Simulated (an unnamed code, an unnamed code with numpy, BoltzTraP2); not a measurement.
# TlAgF2 (invented, alpha-NaFeO2 type): electron mobility, acoustic against temperature, fitted and tested on a withheld row

System: TlAgF2 (invented, alpha-NaFeO2 type), 1 Ag, 1 Tl and 2 F in the cell, space group R-3m. Cell as run: a = 5.239, b = 5.239, c = 5.239 Å, angles 43.5, 43.5, 43.5°, 4 atoms. From the study “What limits the mobility in TlAgF2 (invented, alpha-NaFeO2 type)”.

Method: DFT LDA, scalar-relativistic, plane waves, PAW (unnamed code). Settings shared by all rows: cutoff 420 eV. The relaxation-time mobilities include in-scattering, computed again from the inputs after a first pass without it. The continuum model cannot tell whether a carrier traps itself on a few atoms, as holes do in many halides and oxides. Two models stand side by side: the polaron model dresses the carrier and counts polar modes alone, while the relaxation-time model keeps the bare mass and adds acoustic and impurity scattering, so their mobilities need not agree. Hellwarth's formula also reads low where kT is well under the phonon energy, by about 3kT/2ħω. These are closed-form models on parabolic, isotropic bands, good for trends.

Models at n = N_ionised = 1e16 cm^-3; no intervalley or optical deformation scattering.

Computed values, one withheld:

```tsv
temperature (K)	electron mobility, acoustic (cm²/Vs)
100	29000
150	15800
200	10300
300	5590
400	3630
500	2600
700	?
```

What electron mobility, acoustic should the row at temperature = 700 K hold? Fit a suitable law to the other rows.

**Law.** Phonon-limited mobilities often follow a power of the temperature over a limited range, a straight line of ln μ against ln T. Only rows from 200 K up are used. In symbols, ln μ = c0 + c1 ln T, with electron mobility, acoustic in cm²/Vs.

**Fit.** Least squares on 4 rows: the means are 5.80205 for ln T and 8.48222 for ln μ; the sums about the means are Sxx = 0.469506 and Sxy = -0.705443. So c1 = Sxy/Sxx = -1.5025 and c0 = 8.48222 − c1 × 5.80205 = 17.2.

```tsv
temperature (K)	ln T	ln μ	computed	fit	computed − fit
200	5.2983	9.2399	10300	10293.9	6.1
300	5.7038	8.6287	5590	5597.3	-7.3
400	5.9915	8.1970	3630	3632.8	-2.8
500	6.2146	7.8633	2600	2598.2	1.8
```

The exponent is c1 = -1.5, so μ goes as T^-1.5 over this range. This recovers the T^(−3/2) law that the deformation-potential formula has built in.

**Prediction.** At temperature = 700 K, ln T = 6.5511, the fit gives ln μ = 7.3570, so the law predicts 1567.1 cm²/Vs. The computed value is 1570 cm²/Vs, 2.9 above the prediction. The row lies beyond the fitted rows, so this is an extrapolation.

Measured cost of this study's runs, whether or not they are used above (LDA, TlAgF2, 4 atoms), all on 2 threads of AMD EPYC 7R43 (Zen 3), shared host:

| program | run | k-mesh | cutoff | dense mesh | runs | wall time |
| --- | --- | --- | --- | --- | --- | --- |
| unnamed code | SCF | 6×6×6 | 420 eV | – | 2 | 2.5 to 35 s each |
| unnamed code | cell relaxation | 6×6×6 | 420 eV | – | 1 | 21 s |
| unnamed code | cell relaxation | 9×9×9 | 420 eV | – | 2 | 21 s each |
| unnamed code | SCF | 9×9×9 | 420 eV | – | 1 | 4.3 s |
| unnamed code | SCF, dense-mesh levels and bands, from a saved state | 9×9×9 | 420 eV | 18×18×18 | 1 | 28 s |
| unnamed code | SCF and states at listed k-points, from a saved state | 9×9×9 | 420 eV | – | 3 | 4.7 to 8.8 s each |
| BoltzTraP2 | BoltzTraP2 interpolation and integration | – | – | 18×18×18 | 1 | 14 s |
| unnamed code | relaxation of atoms and states at listed k-points | 6×6×6 | 420 eV | – | 6 | 4.2 to 13 s each |
| unnamed code | relaxation of atoms | 6×6×6 | 420 eV | – | 1 | 16 s |
| unnamed code | DFPT phonons | 9×9×9 | 420 eV | – | 1 | 4.7 min |

[Launcher and loader lines and one remark on files are left out of these logs.]

[Logs are printed without paths, hosts, clocks, repeated set-up lines and the standing remarks that a program may print on its own settings, such as how far it seeks lower states.]

[Hosts, paths, dates, database ids (printed as entryN), source tags and the programs' standing remarks are cut or masked in the printed files.]
